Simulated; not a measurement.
**Au(110) / 3 × (3 Pd(110), 3 Au(110)) / Au(110): do interface resistances add?**

Wanted: transmission through repeats of Au(110) / 3 × (3 Pd(110), 3 Au(110)) / Au(110).

Program: an electronic-structure code. Level of theory: plane-wave DFT, PBE, PAW files; ballistic transport by layer matching (Landauer), zero bias; PAW set soft_1, in the first sound run; inputs show where later runs differ. Results are calculated unless marked as measured.

This is a report of a sequence of runs, with most program output left out.

## (1) The structure

The cell holds 28 atoms: 19 Au and 9 Pd. Its edges and angles: a = 2.884 Å, b = 4.078 Å, c = 38.656 Å, α = 90.0°, β = 90.0°, γ = 90.0°. It derives from Au and Pd. Regions: lead, 13 atoms (13 Au); films, 15 atoms (9 Pd and 6 Au). The structure is stacked along c, and the current runs across the ab planes.

## (2) With 3 films

The film is laid into the lead at the lead's in-plane lattice, and the cell closes on the lead's own image. The mesh across the current, 26×18, is finer than the density's, because channels open and close sharply across the zone. Energies from -1 to 1 eV in steps of 0.036 eV cover the slope of the Fermi function at 300 K, so the program can form a conductance.

input.yaml

```yaml
crystal:
  lattice:
    - [2.8837582304, 0.0, 0.0]
    - [0.0, 4.07825, 0.0]
    - [0.0, 0.0, 38.6555282252]
  atoms:
    - { symbol: Au, position: [0.0, 0.0, 0.018650361] }
    - { symbol: Au, position: [0.5, 0.5, 0.0559510831] }
    - { symbol: Au, position: [0.0, 0.0, 0.0932518052] }
    - { symbol: Au, position: [0.5, 0.5, 0.1305525273] }
    - { symbol: Au, position: [0.0, 0.0, 0.1678532494] }
    - { symbol: Au, position: [0.5, 0.5, 0.2051539714] }
    - { symbol: Pd, position: [0.0, 0.0, 0.2399869036] }
    - { symbol: Pd, position: [0.5, 0.5, 0.2723520459] }
[... 16 atom lines left out ...]
    - { symbol: Au, position: [0.0, 0.0, 0.8694474727] }
    - { symbol: Au, position: [0.5, 0.5, 0.9067481948] }
    - { symbol: Au, position: [0.0, 0.0, 0.9440489169] }
    - { symbol: Au, position: [0.5, 0.5, 0.981349639] }
kpoints:
  mp_grid: { grid: [13, 9, 1] }
hamiltonian:
  xc: pbe
  pseudopotentials: { kind: paw, paw: { folder: soft_1 } }
scf:
  occupations: { method: fermi_dirac, width: 0.1 }
output:
  transmission: { leads: [[0, 1]], kmesh: [26, 18], e_range: [-1.0, 1.0], de: 0.036 }
  write_potential: true
  write_density: true
  volumetric_format: npy
  elf: true
```

Command:

```console
$ dft run input.yaml --threads 4 --pin off --max-ram 8192MiB --backend cpu --events-out ev --progress --plain --runs-dir out
```

Run time: 13 min. Hardware: 4 threads of AMD EPYC 7B13 (Zen 3), shared host; peak memory 4.7 GiB; 47 min of CPU time.

Numbers from this step:

- free energy: -312628.9593 eV
- energy at zero smearing: -312628.6752 eV
- Fermi energy: 20.29 eV
- cell area: 11.76 Å²
- step of the lead's potential: 3.5 meV
- ballistic conductance of the lead: 9.17e14 S/m²
- estimated errors of the lead's conductance: 0, 4.9, 0 % (band edges, k-mesh, distance from neutral)
- lead conductance per cell: 1.392 G₀
- conductance of the junction: 5.82e14 S/m²
- junction conductance per cell: 0.8829 G₀
- estimated errors of the junction's conductance: 0.1, 0, 6.1, 1.7, 1 % (energy step, band edges, k-mesh, leads' steps, distance from neutral)
- area resistance that the stack adds (contact term taken off, spin by spin): 0.6291 fΩ m²

Per spin. Transmission, zone mean against energy, zero at the Fermi level:

energy (eV), transmission, zone mean and a bar from the least value:
```
   -1.000       0.66 
   -0.964       0.65 
   -0.892       0.71 ####
   -0.856       0.77 #########
   -0.784       0.83 #############
   -0.748       0.80 ###########
   -0.676       0.78 #########
   -0.640       0.79 ##########
   -0.568       0.81 ###########
   -0.532       0.81 ############
   -0.496       0.84 ##############
   -0.460       0.81 ###########
   -0.424       0.80 ###########
   -0.352       0.81 ###########
   -0.316       0.80 ###########
   -0.244       0.78 #########
   -0.208       0.79 ##########
   -0.136       0.79 ##########
   -0.100       0.80 ###########
   -0.028       0.86 ###############
    0.008       0.88 ################
    0.080       0.95 ######################
    0.116       0.99 ########################
    0.188       1.01 ##########################
    0.224       1.03 ###########################
    0.296       1.03 ###########################
    0.332       1.04 ############################
    0.404       1.06 #############################
    0.440       1.06 #############################
    0.512       1.06 #############################
    0.548       1.06 ##############################
    0.620       1.07 ##############################
    0.656       1.06 #############################
    0.728       1.05 #############################
    0.764       1.05 #############################
    0.836       1.05 #############################
    0.872       1.05 #############################
    0.944       1.02 ###########################
    0.980       1.02 ##########################
```

Per spin. The open channels, zone mean, lead by energy, zero at the Fermi level:

```
energy (eV)  open channels, zone mean, lead
     -1.000                            1.19
     -0.892                            1.21
     -0.820                            1.25
     -0.712                            1.27
     -0.640                            1.28
     -0.532                            1.31
     -0.424                            1.32
     -0.352                            1.33
     -0.244                            1.37
     -0.136                            1.37
     -0.064                            1.40
      0.008                            1.40
      0.044                            1.39
      0.116                            1.39
      0.224                            1.43
      0.332                            1.46
      0.404                            1.46
      0.512                            1.47
      0.620                            1.44
      0.692                            1.46
      0.800                            1.48
      0.872                            1.49
      0.980                            1.50
```

Transmission over k1 and k2. At 0.0080 eV from the Fermi level.

Values, 12 rows by 16 columns, each cell a mean:
```
0.65 1.00 1.01 1.20 1.44 1.42 0.94 0.70 0.54 0.79 1.11 1.48 1.42 1.06 1.01 1.00
0.17 0.86 0.78 0.40 0.31 1.15 1.80 1.96 1.86 1.95 1.54 0.82 0.27 0.53 0.90 0.65
0.01 0.54 0.24 0.09 0.58 0.99 1.10 1.61 1.88 1.42 1.00 0.90 0.37 0.03 0.47 0.29
0.01 0.29 0.37 0.65 0.96 1.00 0.99 1.06 1.30 1.02 0.99 1.00 0.88 0.51 0.33 0.15
0.00 0.41 0.93 1.00 1.00 1.00 1.00 1.00 1.00 1.00 1.00 1.00 1.00 1.00 0.78 0.18
0.12 0.36 0.83 1.00 1.00 1.00 1.00 1.00 1.00 1.00 1.00 1.00 1.00 1.00 0.61 0.31
0.00 0.48 0.90 1.00 1.00 1.00 1.00 1.00 1.00 1.00 1.00 1.00 1.00 1.00 0.78 0.23
0.00 0.28 0.64 0.92 1.00 1.00 1.00 1.00 1.06 1.00 1.00 1.00 0.99 0.84 0.49 0.13
0.02 0.46 0.19 0.14 0.73 1.00 1.04 1.40 1.79 1.24 1.00 0.95 0.52 0.02 0.39 0.25
0.04 0.73 0.54 0.15 0.27 0.99 1.60 1.93 1.98 1.84 1.32 0.75 0.15 0.24 0.75 0.44
0.51 0.99 1.00 0.99 1.01 1.44 1.34 1.31 1.08 1.35 1.39 1.26 1.00 0.99 1.00 0.99
1.31 1.24 1.54 1.79 1.95 1.49 0.42 0.03 0.00 0.11 0.74 1.83 1.94 1.70 1.39 1.25
```
Columns: k1 (b1) from -0.5 to 0.462; rows upwards: k2 (b2) from -0.5 to 0.444.

Open channels over k1 and k2. At 0.0080 eV from the Fermi level.

Ten even steps from '_' (0.00) to '@' (2.00):
```
@@@@@@@@@@@@@@@@@@@@@@@@______@@@@@@@@@@@@@@@@@@@@@@
@@@@++++@@@@@@@@@@@@@@@@@@@@@@@@@@@@@@@@@@@@@@++++@@
@@++++++++++++@@@@@@@@@@@@@@@@@@@@@@@@@@++++++++++++
@@++++++++++++++@@@@@@@@@@@@@@@@@@@@@@++++++++++++++
@@++++++++++++++++++@@@@@@@@@@@@@@++++++++++++++++++
@@++++++++++++++++++++@@@@@@@@@@++++++++++++++++++++
@@++++++++++++++++++++++++++++++++++++++++++++++++++
@@++++++++++++++++++++++++++++++++++++++++++++++++++
@@++++++++++++++++++++++++++++++++++++++++++++++++++
@@++++++++++++++++++++++++++++++++++++++++++++++++++
@@++++++++++++++++++++++++++++++++++++++++++++++++++
@@++++++++++++++++++++@@@@@@@@@@++++++++++++++++++++
@@++++++++++++++++++@@@@@@@@@@@@@@++++++++++++++++++
@@++++++++++++++@@@@@@@@@@@@@@@@@@@@@@++++++++++++++
@@++++++++++++@@@@@@@@@@@@@@@@@@@@@@@@@@++++++++++++
@@@@++++@@@@@@@@@@@@@@@@@@@@@@@@@@@@@@@@@@@@@@++++@@
@@@@@@@@@@@@@@@@@@@@@@@@______@@@@@@@@@@@@@@@@@@@@@@
@@@@@@@@@@@@@@@@@@@@@@__________@@@@@@@@@@@@@@@@@@@@
```
Columns: k1 (b1) from -0.5 to 0.462; rows upwards: k2 (b2) from -0.5 to 0.444.

ELF in the ca plane at fractional y = 0.000, with atoms of Au and Pd within 0.2 Å of it. It is the smooth field of the valence electrons, not physical close to the nuclei.

Ten even steps from '0' (0.11) to '9' (0.80), each cell a mean:
```
87521246875212468652124324312422431146875311
55310135553101355531013444211344420124554210
32100012321000123210001221100122100012332100
11000001110000011100000010000011000001111000
21100011211000112110000111000011100011221000
44210124442101244421002343101234310123443100
66421146664212466642114434312443421135665211
97521257975212579752124213312421331246985311
```
Columns run along c (16.0 Å, from fractional 0.02 to 0.43 of the cell), rows up along a (2.9 Å). Atoms in or near the plane, at fractional coordinates: Au at (0.02, 0.00), Au at (0.09, 0.00), Au at (0.17, 0.00), Pd at (0.24, 0.00), Pd at (0.30, 0.00), Au at (0.38, 0.00).

Electrostatic potential energy in the ca plane at fractional y = 0.000, with atoms of Au and Pd within 0.2 Å of it. With pseudopotentials it is smooth inside the atoms' cores, unlike the true potential.

Values in eV, 5 rows by 16 columns, each cell a mean:
```
-23  16 -10 -20  18 -15 -16  17 -24  -6   0 -28  15 -10 -20  18
  8  22  14   9  22  12  11  22  11  17  19  10  22  14   9  22
 20  23  21  20  23  21  21  24  21  22  23  21  23  21  20  24
 -4  20   6  -2  21   2   2  21  -1  10  14  -3  20   6  -1  21
-26  14 -14 -23  16 -19 -20  16 -29 -12  -4 -33  13 -14 -23  16
```
Columns run along c (16.0 Å, from fractional 0.02 to 0.43 of the cell; values clipped at the 3rd and 97th percentile), rows up along a (2.9 Å). Atoms in or near the plane, at fractional coordinates: Au at (0.02, 0.00), Au at (0.09, 0.00), Au at (0.17, 0.00), Pd at (0.24, 0.00), Pd at (0.30, 0.00), Au at (0.38, 0.00).

Valence density in the ca plane at fractional y = 0.000, with atoms of Au and Pd within 0.2 Å of it. It is the smooth field of the valence electrons, not physical close to the nuclei.

Values in e/Å³, 5 rows by 16 columns, each cell a mean:
```
 7  0  4  6  0  5  5  0  7  3  2  8  1  4  6  0
 1  0  1  1  0  1  1  0  1  0  0  1  0  1  1  0
 0  0  0  0  0  0  0  0  0  0  0  0  0  0  0  0
 2  0  1  2  0  2  2  0  2  1  1  2  0  1  2  0
 9  1  5  8  0  7  7  0 10  5  3 11  1  5  8  0
```
Columns run along c (16.0 Å, from fractional 0.02 to 0.43 of the cell), rows up along a (2.9 Å). Atoms in or near the plane, at fractional coordinates: Au at (0.02, 0.00), Au at (0.09, 0.00), Au at (0.17, 0.00), Pd at (0.24, 0.00), Pd at (0.30, 0.00), Au at (0.38, 0.00).

The lead's potential steps by 3.5 meV from period to period, small in itself. The program estimates the junction's conductance to 6.1 % from the k-mesh, 1 % from the leads' distance from neutral and 1.7 % from their steps.

By hand: 1/G − 1/G_lead = 1/0.5817 − 1/0.9173 = 0.629 fΩ m² with G in 10¹⁵ S/m².

## (3) With 4 films, bilayers 4

The stack now holds 4 films; the k-mesh follows the cell, and the energies span -0.27 to 0.27 eV.

System of this step: Au(110) / 4 × (3 Pd(110), 3 Au(110)) / Au(110). The cell holds 34 atoms: 22 Au and 12 Pd. Cell: a = 2.884 Å, b = 4.078 Å, c = 46.734 Å, α = 90.0°, β = 90.0°, γ = 90.0°. It derives from Au and Pd. Regions: lead, 13 atoms (13 Au); films, 21 atoms (12 Pd and 9 Au). The structure is stacked along c, and the current runs across the ab planes.

input.yaml

```yaml
crystal:
  lattice:
    - [2.8837582304, 0.0, 0.0]
    - [0.0, 4.07825, 0.0]
    - [0.0, 0.0, 46.734440583]
  atoms:
    - { symbol: Au, position: [0.0, 0.0, 0.0154263012] }
    - { symbol: Au, position: [0.5, 0.5, 0.0462789036] }
    - { symbol: Au, position: [0.0, 0.0, 0.0771315061] }
    - { symbol: Au, position: [0.5, 0.5, 0.1079841085] }
    - { symbol: Au, position: [0.0, 0.0, 0.1388367109] }
    - { symbol: Au, position: [0.5, 0.5, 0.1696893134] }
    - { symbol: Pd, position: [0.0, 0.0, 0.198500729] }
    - { symbol: Pd, position: [0.5, 0.5, 0.2252709579] }
[... 22 atom lines left out ...]
    - { symbol: Au, position: [0.0, 0.0, 0.8920158915] }
    - { symbol: Au, position: [0.5, 0.5, 0.9228684939] }
    - { symbol: Au, position: [0.0, 0.0, 0.9537210964] }
    - { symbol: Au, position: [0.5, 0.5, 0.9845736988] }
kpoints:
  mp_grid: { grid: [13, 9, 1] }
hamiltonian:
  xc: pbe
  pseudopotentials: { kind: paw, paw: { folder: soft_1 } }
scf:
  occupations: { method: fermi_dirac, width: 0.1 }
output:
  transmission:
    leads: [[0, 1]]
    kmesh: [26, 18]
    e_range: [-0.27, 0.27]
    de: 0.036
  write_potential: true
  write_density: true
  volumetric_format: npy
```

Elapsed: 9.5 min, on 4 threads; peak memory 6.7 GiB; 35 min of CPU time.

Numbers from this step:

* free energy: -373001.3504 eV
* energy at zero smearing: -373001.0006 eV
* Fermi energy: 20.25 eV
* step of the lead's potential: 3.4 meV
* conductance of the junction: 5.68e14 S/m²
* junction conductance per cell: 0.8626 G₀
* estimated errors of the junction's conductance: 0.2, 0, 7, 2, 1.2 % (energy step, band edges, k-mesh, leads' steps, distance from neutral)
* area resistance that the stack adds (contact term taken off, spin by spin): 0.6695 fΩ m²

Per spin. Table of transmission, zone mean by energy, zero at the Fermi level:

```
energy (eV)  transmission, zone mean
     -0.270                    0.759
     -0.234                    0.767
     -0.198                    0.777
     -0.162                    0.781
     -0.126                    0.782
     -0.090                    0.794
     -0.054                    0.808
     -0.018                    0.836
      0.018                    0.882
      0.054                    0.914
      0.090                    0.935
      0.126                    0.965
      0.162                    0.990
      0.198                     1.02
      0.234                     1.02
      0.270                     1.02
```

The conductance of the junction is 5.7e14 S/m², 2.3 % under the 5.8e14 S/m² of the last finished run, within the error estimates, leads' steps apart, of 6.1 and 7 %.

[end of part 1 of 2]

[Logs are printed without paths, hosts, clocks, repeated set-up lines and the standing remarks that a program may print on its own settings, such as how far it seeks lower states.]

[Hosts, paths, dates, database ids (printed as entryN), source tags and the programs' standing remarks are cut or masked in the printed files.]
